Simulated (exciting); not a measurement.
**Electron–core-hole interaction in the S K spectrum of Mo2SeS3**

Aim: the S K absorption edge of Mo2SeS3 with the electron–hole interaction treated explicitly, and what each term of the kernel does.

Method: X-ray absorption, core-level Bethe-Salpeter equation, exchange and statically screened direct term, Tamm-Dancoff, all-electron LAPW+lo LDA, in exciting sodium.

## Step 1: Starting point

Symmetry: P3m1, No. 156, trigonal system. Conventional cell: a = 3.217 Å, b = 3.217 Å, c = 13.092 Å, α = 90.00°, β = 90.00°, γ = 120.00°. Nearest to Mo lie 3 S at 2.41 Å and 3 Se at 2.52 Å. Nearest to Mo lie 6 S at 2.41 Å. Se has 3 Mo at 2.52 Å nearest. S has 3 Mo at 2.41 Å nearest. S has 3 Mo at 2.41 Å nearest. Farther neighbours and most contacts between anions are not listed.

Structure file:

```cif
data_structure
_symmetry_space_group_name_H-M 'P3m1'
_symmetry_Int_Tables_number 156
_cell_length_a 3.2173
_cell_length_b 3.2173
_cell_length_c 13.0916
_cell_angle_alpha 90.000
_cell_angle_beta 90.000
_cell_angle_gamma 120.000
_cell_volume 117.35
loop_
_atom_site_label
_atom_site_type_symbol
_atom_site_symmetry_multiplicity
_atom_site_Wyckoff_symbol
_atom_site_fract_x
_atom_site_fract_y
_atom_site_fract_z
_atom_site_occupancy
Mo1 Mo 1 a 0.00000 0.00000 0.25673 1
Mo2 Mo 1 b 0.33333 0.66667 0.74772 1
Se1 Se 1 b 0.33333 0.66667 0.12667 1
S1 S 1 b 0.33333 0.66667 0.37353 1
S2 S 1 a 0.00000 0.00000 0.62992 1
S3 S 1 a 0.00000 0.00000 0.86545 1
```

Differences between curves are given as r.m.s. difference over r.m.s. height.

## Step 2: The self-consistent potential

The species files are the program's own, with muffin-tin radii set in the input.

Input file input.xml:

```
<input>
  <title>Mo2SeS3</title>
  <structure speciespath="." autormt="false" epslat="1.0e-5">
    <crystal>
      <basevect>6.0797838006 0.0000000000 0.0000000000</basevect>
      <basevect>-3.0398919004 5.2652472209 0.0000000000</basevect>
      <basevect>0.0000000000 0.0000000000 24.7394736165</basevect>
    </crystal>
    <species speciesfile="Mo.xml" rmt="2.240">
      <atom coord="0.0000000000 0.0000000000 0.2567303400"/>
      <atom coord="0.3333333333 0.6666666667 0.7477152400"/>
    </species>
    <species speciesfile="Se.xml" rmt="2.300">
      <atom coord="0.3333333333 0.6666666667 0.1266664500"/>
    </species>
    <species speciesfile="S.xml" rmt="2.170">
      <atom coord="0.3333333333 0.6666666667 0.3735260600"/>
      <atom coord="0.0000000000 0.0000000000 0.6299167400"/>
      <atom coord="0.0000000000 0.0000000000 0.8654451600"/>
    </species>
  </structure>
  <groundstate do="fromscratch" xctype="LDA_PW" ngridk="6 6 1" rgkmax="7" gmaxvr="14" nempty="8" swidth="0.001" maxscl="100" epsengy="1e-5"/>
</input>
```

Command:

```
$ OMP_NUM_THREADS=1 mpirun -n 4 exciting
```

Numbers of over 12 decimals in the logs are rounded to 6 here.

Output:

```text
EXCITING SODIUM started
********************************************************************************
* Ground-state run starting from atomic densities                              *
********************************************************************************
+ Starting initialization                                                      +
[... lattice and species ...]
 Spin treatment                             :    spin-unpolarised
 Number of Bravais lattice symmetries       :      24
[...]
valence-band maximum at    1      0.0000  0.0000  0.0000
     conduction-band minimum at   10      0.3333  0.3333  0.0000
+ Self-consistent loop stopped                                                 +
 STATE.OUT is written
********************************************************************************
* Groundstate module stopped                                                   *
********************************************************************************
 Total time spent (seconds)                 :        90.97
| EXCITING SODIUM stopped                                                      =
[key lines of the parts left out:]
Total energy                               :    -11712.16050397
Fermi energy                               :         0.24950939
```

Run time: 93 s. Hardware: 4 MPI ranks of Intel Xeon at 2.70GHz, shared host.

The mesh shows a gap of 0.77 eV. Core levels (Dirac, from the valence top):

```
atom  level  energy (eV)
   S  1s1/2      -2390.8
   S  2s1/2       -204.6
   S  2p1/2       -151.2
   S  2p3/2       -149.9
```

## Step 3: A richer basis for the empty states

Each species file gets more local orbitals, built from u and its energy derivative at 0.15 Ha and u at 0.9 Ha.

input.xml is that of step 2.

Input file SPECIES.xml, added lines:

```
<lo l="L">  <!-- L = 0, 1, 2 -->
  <wf matchingOrder="0" trialEnergy="0.1500" searchE="false"/>
  <wf matchingOrder="1" trialEnergy="0.1500" searchE="false"/>
  <wf matchingOrder="0" trialEnergy="0.9000" searchE="false"/>
</lo>
```

Command:

```
$ OMP_NUM_THREADS=1 mpirun -n 4 exciting
```

Output:

```text
EXCITING SODIUM started
********************************************************************************
* Ground-state run starting from atomic densities                              *
********************************************************************************
+ Starting initialization                                                      +
[... lattice and species ...]
 Spin treatment                             :    spin-unpolarised
 Number of Bravais lattice symmetries       :      24
[...]
valence-band maximum at    1      0.0000  0.0000  0.0000
     conduction-band minimum at   10      0.3333  0.3333  0.0000
+ Self-consistent loop stopped                                                 +
 STATE.OUT is written
********************************************************************************
* Groundstate module stopped                                                   *
********************************************************************************
 Total time spent (seconds)                 :        91.10
| EXCITING SODIUM stopped                                                      =
[key lines of the parts left out:]
Total energy                               :    -11712.16331216
Fermi energy                               :         0.24993166
```

Wall time 93 s (4 MPI ranks).

Against the first ground state the total energy moves by -13 meV an atom and the gap by 0.00 eV.

## Step 4: Screening, kernels and BSE for S atom 5

The absorber has nearest neighbours 3 Mo at 2.41 Å and 1 S at 3.08 Å (site symmetry 3m).

input.xml: that of step 3 with these lines changed.

```diff
@@ -21,3 +21,20 @@
   </structure>
-  <groundstate do="fromscratch" xctype="LDA_PW" ngridk="6 6 1" rgkmax="7" gmaxvr="14" nempty="8" swidth="0.001" maxscl="100" epsengy="1e-5"/>
+  <groundstate do="skip" xctype="LDA_PW" ngridk="6 6 1" rgkmax="7" gmaxvr="14" nempty="8" swidth="0.001" maxscl="100" epsengy="1e-5"/>
+  <xs xstype="BSE" ngridk="5 5 1" ngridq="5 5 1" vkloff="0.097 0.273 0.493" rgkmax="7" nempty="54" gqmax="3" lmaxapwwf="5" lmaxemat="2" broad="0.01654" tevout="true">
+    <energywindow intv="87.456 89.073" points="439"/>
+    <screening screentype="full" nempty="82"/>
+    <BSE xas="true" xasspecies="3" xasatom="2" xasedge="K" bsetype="singlet" nstlxas="1 50"/>
+    <qpointset>
+      <qpoint>0 0 0</qpoint>
+    </qpointset>
+    <plan>
+      <doonly task="xsgeneigvec"/>
+      <doonly task="writepmatxs"/>
+      <doonly task="scrgeneigvec"/>
+      <doonly task="scrwritepmat"/>
+      <doonly task="screen"/>
+      <doonly task="scrcoulint"/>
+      <doonly task="exccoulint"/>
+    </plan>
+  </xs>
 </input>
```

Input file input.xml for the last start (plan only):

```
  <plan>
    <doonly task="bse"/>
  </plan>
```

Command:

```
$ OMP_NUM_THREADS=1 mpirun -n 4 exciting
$ OMP_NUM_THREADS=4 exciting
```

Output:

```text
| EXCITING SODIUM started for task xsgeneigvec ( 301)                          =
One-shot GS runs for BSE calculations
One-shot GS runs for k+qmt/2 grids
Info(xsgeneigvec): Generating eigenvectors for Q-point      1
Info(xsgeneigvec): Generation of eigenvectors finished
| EXCITING SODIUM started for task writepmatxs ( 320)                          =
Info(writepmatxs): Momentum matrix elements finished
| EXCITING SODIUM started for task scrgeneigvec ( 401)                         =
One-shot GS runs for BSE calculations
One-shot GS runs for k+qmt/2 grids
[...]
Info(setup_bse_block): Setting up RR part of hamiltonian
Info(setup_bse_block): Singlet spin state
Info(bse): Diagonalizing RR Hamiltonian (TDA)
Info(bse): Invoking Lapack routine ZHEEVR
      2500 eigen solutions found in the interval:
         i1=       1 i2=    2500
Info(bse): Writing excition energies and oscillator strengths to text file.
Info(makespectrum_dist): Making spectrum using formula for coupling with time reversed AR basis.
Info(makespectrum_dist): Using formalism for vanishing momentum transfer.
Info(writederived): Writing quantities derived from the macroscopic dielectric function.
Info(bselauncher): Spectrum finished for iqmt=  1
Info(bselauncher): All done for BSE type singlet
```

Wall time 20 min (4 MPI ranks).

Wall time by task: xsgeneigvec 11 s, writepmatxs 12 s, scrgeneigvec 7 s, scrwritepmat 8.5 s, screen 2.6 min, scrcoulint 4.1 min, exccoulint 13 min, bse 19 s.

The S K spectrum of S atom 5 (energy from the Kohn–Sham onset, core level to the lowest empty state found on the meshes used, 2391.79 eV; the ground-state mesh sets it, and the shifted mesh has its lowest transition 0.13 eV above it; Im ε scaled to the maximum of the singlet run; cut below the end of the band set):

```
E (eV)  isotropic  ε ⊥ c  ε ∥ c
  -4.0       0.02   0.03   0.02
  -3.5       0.03   0.03   0.02
  -3.0       0.04   0.04   0.02
  -2.5       0.05   0.06   0.03
  -2.0       0.08   0.10   0.05
  -1.5       0.14   0.17   0.07
  -1.0       0.31   0.39   0.14
  -0.5       0.82   1.07   0.34
   0.0       1.00   1.14   0.71
   0.5       0.60   0.62   0.56
   1.0       0.44   0.42   0.48
   1.5       0.36   0.33   0.41
   2.0       0.28   0.27   0.31
   2.5       0.19   0.18   0.22
   3.0       0.11   0.10   0.13
   3.5       0.07   0.07   0.09
   4.0       0.07   0.06   0.10
   4.5       0.09   0.07   0.15
   5.0       0.13   0.09   0.22
   5.5       0.17   0.12   0.28
   6.0       0.22   0.16   0.35
   6.5       0.28   0.21   0.43
   7.0       0.28   0.23   0.38
   7.5       0.25   0.25   0.26
   8.0       0.26   0.28   0.21
   8.5       0.24   0.28   0.16
   9.0       0.24   0.29   0.15
   9.5       0.27   0.31   0.18
  10.0       0.29   0.31   0.25
  10.5       0.27   0.27   0.28
  11.0       0.22   0.22   0.23
  11.5       0.17   0.18   0.15
  12.0       0.17   0.18   0.14
  12.5       0.19   0.18   0.20
  13.0       0.20   0.18   0.23
  13.5       0.16   0.16   0.17
  14.0       0.13   0.14   0.12
  14.5       0.12   0.12   0.11
  15.0       0.12   0.12   0.11
  15.5       0.13   0.14   0.13
  16.0       0.15   0.14   0.17
  16.5       0.16   0.14   0.19
  17.0       0.17   0.16   0.20
  17.5       0.20   0.21   0.18
  18.0       0.19   0.22   0.14
  18.5       0.17   0.19   0.14
  19.0       0.18   0.19   0.16
  19.5       0.17   0.17   0.17
```

Maxima (height): -0.2 eV (1.10), 6.8 eV (0.29), 10.1 eV (0.29), 12.9 eV (0.20) and 17.7 eV (0.20).

The Hamiltonian has 2500 rows. The lowest groups of eigenvalues and the brightest ones, on the scale above (the program counts from the shifted mesh's onset, 0.13 eV higher). Core spinors bring spin-forbidden partners, so dark means forbidden by spin or by symmetry, and the shifted mesh splits states that symmetry would keep together:

```
energy (eV)  states within 10 meV  relative strength
     -0.334                     2               0.68
     -0.280                     2               1.00
     -0.151                     2               0.49
     -0.063                     2               0.23
     -0.006                     2               0.43
      0.091                     2              0.021
      0.848                     4              0.071
      2.236                     4              0.068
```

## Step 5: Screening, kernels and BSE for S atom 4

The absorber has nearest neighbours 3 Mo at 2.41 Å (site symmetry 3m). The screening of the first site is kept.

input.xml: that of step 4 with these lines changed.

```diff
@@ -23,5 +23,5 @@
   <xs xstype="BSE" ngridk="5 5 1" ngridq="5 5 1" vkloff="0.097 0.273 0.493" rgkmax="7" nempty="54" gqmax="3" lmaxapwwf="5" lmaxemat="2" broad="0.01654" tevout="true">
-    <energywindow intv="87.456 89.073" points="439"/>
+    <energywindow intv="87.444 89.061" points="439"/>
     <screening screentype="full" nempty="82"/>
-    <BSE xas="true" xasspecies="3" xasatom="2" xasedge="K" bsetype="singlet" nstlxas="1 50"/>
+    <BSE xas="true" xasspecies="3" xasatom="1" xasedge="K" bsetype="singlet" nstlxas="1 50"/>
     <qpointset>
@@ -30,7 +30,3 @@
     <plan>
-      <doonly task="xsgeneigvec"/>
       <doonly task="writepmatxs"/>
-      <doonly task="scrgeneigvec"/>
-      <doonly task="scrwritepmat"/>
-      <doonly task="screen"/>
       <doonly task="scrcoulint"/>
```

Input file input.xml for the last start (plan only):

```
  <plan>
    <doonly task="bse"/>
  </plan>
```

Output:

```text
| EXCITING SODIUM started for task writepmatxs ( 320)                          =
Info(writepmatxs): Momentum matrix elements finished
| EXCITING SODIUM started for task scrcoulint ( 440)                           =
Info(scrcoulintlauncher): Setting up screened Coulomb interaction matrix W.
Info(scrcoulintlauncher): Using momentum transfer vectors from list :   1 to  1
Info(scrcoulintlauncher): Calculating screened Coulomb interaction matrix W
Info(scrcoulintlauncher): Momentum transfer list index: iqmt=  1
[...]
Info(setup_bse_block): Setting up RR part of hamiltonian
Info(setup_bse_block): Singlet spin state
Info(bse): Diagonalizing RR Hamiltonian (TDA)
Info(bse): Invoking Lapack routine ZHEEVR
      2500 eigen solutions found in the interval:
         i1=       1 i2=    2500
Info(bse): Writing excition energies and oscillator strengths to text file.
Info(makespectrum_dist): Making spectrum using formula for coupling with time reversed AR basis.
Info(makespectrum_dist): Using formalism for vanishing momentum transfer.
Info(writederived): Writing quantities derived from the macroscopic dielectric function.
Info(bselauncher): Spectrum finished for iqmt=  1
Info(bselauncher): All done for BSE type singlet
```

Elapsed: 20 min, on 4 MPI ranks.

The S K spectrum of S atom 4 (energy from the Kohn–Sham onset, core level to the lowest empty state found on the meshes used, 2391.47 eV; the ground-state mesh sets it, and the shifted mesh has its lowest transition 0.13 eV above it; Im ε scaled to the maximum of the singlet run; cut below the end of the band set):

```
E (eV)  isotropic  ε ⊥ c  ε ∥ c
  -4.0       0.02   0.02   0.01
  -3.5       0.02   0.03   0.02
  -3.0       0.03   0.03   0.02
  -2.5       0.04   0.05   0.03
  -2.0       0.06   0.07   0.04
  -1.5       0.09   0.11   0.05
  -1.0       0.17   0.20   0.09
  -0.5       0.39   0.49   0.18
   0.0       0.94   1.18   0.44
   0.5       0.84   0.96   0.59
   1.0       0.62   0.62   0.63
   1.5       0.41   0.39   0.44
   2.0       0.31   0.31   0.32
   2.5       0.25   0.25   0.26
   3.0       0.15   0.14   0.17
   3.5       0.09   0.08   0.11
   4.0       0.08   0.06   0.10
   4.5       0.10   0.06   0.16
   5.0       0.13   0.08   0.24
   5.5       0.17   0.10   0.29
   6.0       0.22   0.15   0.36
   6.5       0.26   0.18   0.43
   7.0       0.26   0.19   0.40
   7.5       0.24   0.22   0.28
   8.0       0.25   0.27   0.22
   8.5       0.25   0.28   0.18
   9.0       0.23   0.27   0.16
   9.5       0.26   0.30   0.17
  10.0       0.28   0.31   0.22
  10.5       0.29   0.30   0.26
  11.0       0.23   0.23   0.23
  11.5       0.18   0.19   0.16
  12.0       0.17   0.19   0.14
  12.5       0.19   0.19   0.20
  13.0       0.21   0.19   0.25
  13.5       0.18   0.17   0.19
  14.0       0.16   0.16   0.15
  14.5       0.13   0.13   0.12
  15.0       0.12   0.13   0.11
  15.5       0.14   0.15   0.13
  16.0       0.16   0.16   0.17
  16.5       0.17   0.16   0.19
  17.0       0.17   0.16   0.20
  17.5       0.18   0.19   0.16
  18.0       0.17   0.19   0.14
  18.5       0.15   0.16   0.13
  19.0       0.15   0.16   0.14
  19.5       0.15   0.16   0.13
```

Maxima (height): 0.1 eV (1.00), 6.7 eV (0.27), 8.2 eV (0.26), 10.3 eV (0.30), 13.0 eV (0.21) and 17.4 eV (0.18).

The Hamiltonian has 2500 rows. The lowest groups of eigenvalues and the brightest ones, on the scale above (the program counts from the shifted mesh's onset, 0.13 eV higher). Core spinors bring spin-forbidden partners, so dark means forbidden by spin or by symmetry, and the shifted mesh splits states that symmetry would keep together:

```
energy (eV)  states within 10 meV  relative strength
     -0.006                     2             0.0062
      0.031                     2               1.00
      0.047                     2               0.96
      0.135                     2             0.0038
      0.155                     2               0.36
      0.191                     2              0.046
      0.277                     2               0.12
      0.926                     2               0.11
      1.047                     2              0.098
      2.530                     6               0.11
```

## Step 6: Independent particles

input.xml: that of step 5 with these lines changed.

```diff
@@ -25,3 +25,3 @@
     <screening screentype="full" nempty="82"/>
-    <BSE xas="true" xasspecies="3" xasatom="1" xasedge="K" bsetype="singlet" nstlxas="1 50"/>
+    <BSE xas="true" xasspecies="3" xasatom="1" xasedge="K" bsetype="IP" nstlxas="1 50"/>
     <qpointset>
@@ -30,5 +30,3 @@
     <plan>
-      <doonly task="writepmatxs"/>
-      <doonly task="scrcoulint"/>
-      <doonly task="exccoulint"/>
+      <doonly task="bse"/>
     </plan>
```

Command:

```
$ OMP_NUM_THREADS=4 exciting
```

Output:

```text
| EXCITING SODIUM started for task bse ( 445)                                  =
Info(bselauncher): Init time:    1.733529
Info(bselauncher): Setting up and diagonalizing BSE Hamiltonian.
Info(bselauncher): Using momentum transfer vectors from list :   1 to  1
Info(bselauncher): Distributing qmt-points over   1 processes.
Info(bselauncher): BSE type: IP
Info(bselauncher): Momentum transfer list index: iqmt=  1
Info(bselauncher): Momentum transfer: vqmtl=   0.000   0.000   0.000
Info(bse): Inspecting occupations...
Info(setranges_modxs): Number of non-reduced k-points:       25
[...]
highest unoccupied state:  81
  Opening gap with a scissor of:      0.000/H      0.000/eV
Info(select_transitions): Number of participating transitions:    2500
Info(bse): Selecting transitions...
Info(bse):bsegap (eV):  2391.597204
Info(bse): IP requested, nothing much to do
Info(bse): Writing excition energies and oscillator strengths to text file.
Info(makespectrum_dist): Making spectrum using formula for coupling with time reversed AR basis.
Info(makespectrum_dist): Using formalism for vanishing momentum transfer.
Info(writederived): Writing quantities derived from the macroscopic dielectric function.
Info(bselauncher): Spectrum finished for iqmt=  1
Info(bselauncher): All done for BSE type IP
```

Elapsed: 3 s, on 4 threads.

Maxima (height): 1.6 eV (0.58), 8.6 eV (0.24), 11.1 eV (0.32), 13.5 eV (0.25) and 18.2 eV (0.23). The spectrum differs from the singlet run by 64 % r.m.s. Moving the earlier curve by +1.4 eV leaves 30 %. The highest maximum lies at 1.6 eV (0.58), against 0.1 eV (1.00).

## Step 7: Exchange alone

input.xml: that of step 6 with these lines changed.

```diff
@@ -25,3 +25,3 @@
     <screening screentype="full" nempty="82"/>
-    <BSE xas="true" xasspecies="3" xasatom="1" xasedge="K" bsetype="IP" nstlxas="1 50"/>
+    <BSE xas="true" xasspecies="3" xasatom="1" xasedge="K" bsetype="RPA" nstlxas="1 50"/>
     <qpointset>
```

Command:

```
$ OMP_NUM_THREADS=4 exciting
```

Output:

```text
| EXCITING SODIUM started for task bse ( 445)                                  =
Info(bselauncher): Init time:    1.817134
Info(bselauncher): Setting up and diagonalizing BSE Hamiltonian.
Info(bselauncher): Using momentum transfer vectors from list :   1 to  1
Info(bselauncher): Distributing qmt-points over   1 processes.
Info(bselauncher): BSE type: RPA
Info(bselauncher): Momentum transfer list index: iqmt=  1
Info(bselauncher): Momentum transfer: vqmtl=   0.000   0.000   0.000
Info(bse): Inspecting occupations...
Info(setranges_modxs): Number of non-reduced k-points:       25
[...]
Info(setup_bse_block): Setting up RR part of hamiltonian
Info(setup_bse_block): Using RPA approximation
Info(bse): Diagonalizing RR Hamiltonian (TDA)
Info(bse): Invoking Lapack routine ZHEEVR
      2500 eigen solutions found in the interval:
         i1=       1 i2=    2500
Info(bse): Writing excition energies and oscillator strengths to text file.
Info(makespectrum_dist): Making spectrum using formula for coupling with time reversed AR basis.
Info(makespectrum_dist): Using formalism for vanishing momentum transfer.
Info(writederived): Writing quantities derived from the macroscopic dielectric function.
Info(bselauncher): Spectrum finished for iqmt=  1
Info(bselauncher): All done for BSE type RPA
```

Run time: 26 s. Hardware: 4 threads.

Maxima (height): 1.6 eV (0.58), 8.6 eV (0.24), 11.1 eV (0.32), 13.5 eV (0.25) and 18.2 eV (0.23). The spectrum is that of the independent-particle run within 1 %.

(Continued in part 2 of 2.)

[Banner, clock and machine lines of the logs are left out without a mark of their own.]

[Logs are printed without paths, hosts, clocks, repeated set-up lines and the standing remarks that a program may print on its own settings, such as how far it seeks lower states.]

[Hosts, paths, dates, database ids (printed as entryN), source tags and the programs' standing remarks are cut or masked in the printed files.]
